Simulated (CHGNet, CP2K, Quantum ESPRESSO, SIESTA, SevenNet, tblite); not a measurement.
**Binding in twisted Janus MoSSe bilayer, 87.80° (78 atoms), from plane waves to learned potentials**

How much energy holds the two parts of twisted Janus MoSSe bilayer, 87.80° (78 atoms) together at one geometry, and how far do cheaper bases, tight binding and learned potentials lie from plane waves?

Results are calculated, not measured.

### 1. The structure

The cell holds 78 atoms (26 Mo, 26 S and 26 Se), with edges of 11.61, 11.61 and 21.66 Å. Recipe: Janus MoSSe (a = 3.22 Å) under Janus MoSSe (a = 3.22 Å), bilayer, commensurate cell of 13 unit cells a layer, twist 87.80 deg; facing planes 3.2 Å apart; 12 Å of vacuum; layers as built, displaced by a Gaussian of 0.01 Å. Regions: layer 1, 39 atoms; layer 2, 39 atoms.

### 2. The reference input

Quantum ESPRESSO 7.5: Kohn-Sham DFT, PBE+D3(BJ), SSSP efficiency 1.3.0 pseudopotentials, plane waves. Its input, pw.in, for the unchanged cell:

```
&control
  calculation = 'scf'
  pseudo_dir = './pseudo'
  outdir = './tmp'
  disk_io = 'none'
  tprnfor = .true.
/
&system
  ibrav = 0
  nat = 78
  ntyp = 3
  ecutwfc = 45
  ecutrho = 360
  nosym = .true.
  occupations = 'smearing'
  smearing = 'fd'
  degauss = 0.003675
  vdw_corr = 'dft-d3'
  dftd3_version = 4
  dftd3_threebody = .false.
/
&electrons
  conv_thr = 3.9e-07
  electron_maxstep = 100
  mixing_beta = 0.4
  mixing_mode = 'local-TF'
  diagonalization = 'david'
/
ATOMIC_SPECIES
Mo 95.950 Mo.upf
S 32.060 S.upf
Se 78.971 Se.upf
CELL_PARAMETERS angstrom
11.60990 0.00000 0.00000
-5.80495 10.05447 0.00000
0.00000 0.00000 21.66000
ATOMIC_POSITIONS crystal
Mo 0.12860 0.17906 0.35627
S 0.17859 0.05195 0.42618
Se 0.17698 0.05135 0.27741
Mo 0.20419 0.48650 0.35555
[... 72 atom lines left out ...]
S 0.63533 0.12506 0.72295
Se 0.63410 0.12371 0.57323
K_POINTS gamma
```

```console
$ OMP_NUM_THREADS=1 mpirun -np 4 pw.x -in pw.in > output.txt
```

It took 7.6 min on 4 MPI ranks of Arm Neoverse V2, shared host; peak memory 5.8 GiB.

It converged with an r.m.s. force component of 0.21 eV/Å.

### 3. Levels of theory

Every level solves the same cells as single points, and levels with atom-centred bases add cells with ghost atoms. CPU time is summed over a level's finished runs, on a host shared with the other runs, so it is rough; the force column is the median over cells of the r.m.s. difference of force components from the reference.

```
                          level                      basis or training data  k-points  runs finished  CPU time  peak memory (GiB)  force difference (meV/Å)
                 QE, PBE+D3(BJ)     plane waves, SSSP efficiency, 45/360 Ry         Γ         3 of 3    58 min                5.8                 reference
   CP2K double zeta, PBE+D3(BJ)  DZVP-MOLOPT-SR, GTH-PBE potentials, 600 Ry         Γ         5 of 5         -                  -                        58
CP2K double zeta, revPBE+D3(BJ)  DZVP-MOLOPT-SR, GTH-PBE potentials, 600 Ry         Γ         5 of 5         -                  -                        33
                tblite GFN1-xTB  tight binding with its own dispersion term         Γ         3 of 3         -                  -                       331
                  CHGNet r2SCAN           trained on r2SCAN plane-wave data         -         3 of 3         -                  -                       173
                     SevenNet 0          trained on PBE(+U) plane-wave data         -         3 of 3         -                  -                       143
```

The reference's own r.m.s. force component runs from 203 to 217 meV/Å over these cells.

### 4. Interaction energy

Whole cell less its two parts, each frozen at its place in the whole and solved in the same cell at the same level, so that each level's energy zero cancels. The face is 116.7 Å²; the nearest atoms of the two parts stand 3.21 Å apart. Counterpoise: each part solved again with the other's basis functions left in place, without its atoms.

```tsv
level	interaction (eV)	per area (meV/Å²)	with counterpoise (meV/Å²)	pairwise dispersion term (meV/Å²)	the rest (meV/Å²)	net force on the upper part, outwards (eV/Å)
QE, PBE+D3(BJ)	-3.227	-27.6	-	-35.0	7.4	0.48
CP2K double zeta, PBE+D3(BJ)	-3.764	-32.2	-27.5	-34.8	2.5	0.25
CP2K double zeta, revPBE+D3(BJ)	-5.768	-49.4	-44.7	-60.5	11.1	-1.35
tblite GFN1-xTB	-1.685	-14.4	-	-	-	-2.31
CHGNet r2SCAN	0.115	1.0	-	-	-	1.23
SevenNet 0	0.634	5.4	-	-	-	1.90
```

The rest is the uncorrected interaction less the dispersion term. Worked for the reference: -72554.3501 eV for the whole, less -36275.5537 and -36275.5698 eV for the parts, leaves -3.2266 eV; over 116.7 Å² that is -27.6 meV/Å², or -0.44 J/m².

### 5. Gaps

Highest filled to lowest empty Kohn-Sham level on the runs' k-points, in eV; a dash marks partly filled levels or a spacing under 0.15 eV.

```tsv
level	whole	lower part	upper part
QE, PBE+D3(BJ)	1.15	1.90	1.93
CP2K double zeta, PBE+D3(BJ)	1.11	1.86	1.89
CP2K double zeta, revPBE+D3(BJ)	1.12	1.86	1.90
```

### 6. Findings

With plane waves (PBE+D3(BJ)) the parts bind by 27.6 meV/Å² at this geometry: the dispersion term gives -35.0 and the rest 7.4 meV/Å². The reference's net force on the upper part is 0.48 eV/Å away from the lower one, so its minimum lies at another spacing. CP2K double zeta, PBE+D3(BJ) gives -32.2 meV/Å²; counterpoise takes 4.8 off the binding and leaves -27.5, closer to the reference, which lies between the two.

CP2K double zeta, PBE+D3(BJ) shares the reference's dispersion term within 1 meV/Å², so agreement with it tests only the rest. The net force on the upper part has the other sign in CP2K double zeta, revPBE+D3(BJ) and tblite GFN1-xTB. Other functionals: CP2K double zeta, revPBE+D3(BJ) -49.4 (-44.7 with counterpoise) meV/Å², to be set against -32.2 (-27.5 with counterpoise) for PBE+D3(BJ) in the same program and basis. The learned potentials give 1.0 (CHGNet r2SCAN) and 5.4 (SevenNet 0) meV/Å². They carry no dispersion term, so the fair yardstick is the reference without it, 7.4 meV/Å² (a potential trained on r2SCAN data answers to another functional). tblite GFN1-xTB gives -14.4 meV/Å², 0.52 times the reference. The gap of the whole cell runs from 1.11 to 1.15 eV over the DFT levels.

**Limits.** A layer with unlike faces bears a dipole, and the binding hangs on which face it turns to the gap (see the recipe and the input). The parts are frozen, so their deformation isn't counted. Without counterpoise, atom-centred bases tend to overbind, since each part borrows the other's functions; counterpoise can overcorrect a small basis. The parts also feel their periodic images across the vacuum, and no dipole correction is made. No level relaxed the geometry, so these aren't equilibrium binding energies. The reference samples only Γ, in a cell whose shortest periodic width is 10 Å. The reference isn't exact: its cutoffs and mesh weren't converged further here. The learned potentials mimic data converged in k, so the sampling error of the reference's coarse mesh counts against them here, while programs on the same mesh share it. CP2K warns in some runs that its smearing reaches the highest orbitals computed, so too few empty orbitals were added. Spin–orbit coupling is left out. The reference has no spin polarisation, so local moments can't form. Where levels are smeared, the DFT runs use Fermi–Dirac occupations at 580 K (0.05 eV), and energies are free energies.

[Logs are printed without paths, hosts, clocks, repeated set-up lines and the standing remarks that a program may print on its own settings, such as how far it seeks lower states.]

[Hosts, paths, dates, database ids (printed as entryN), source tags and the programs' standing remarks are cut or masked in the printed files.]
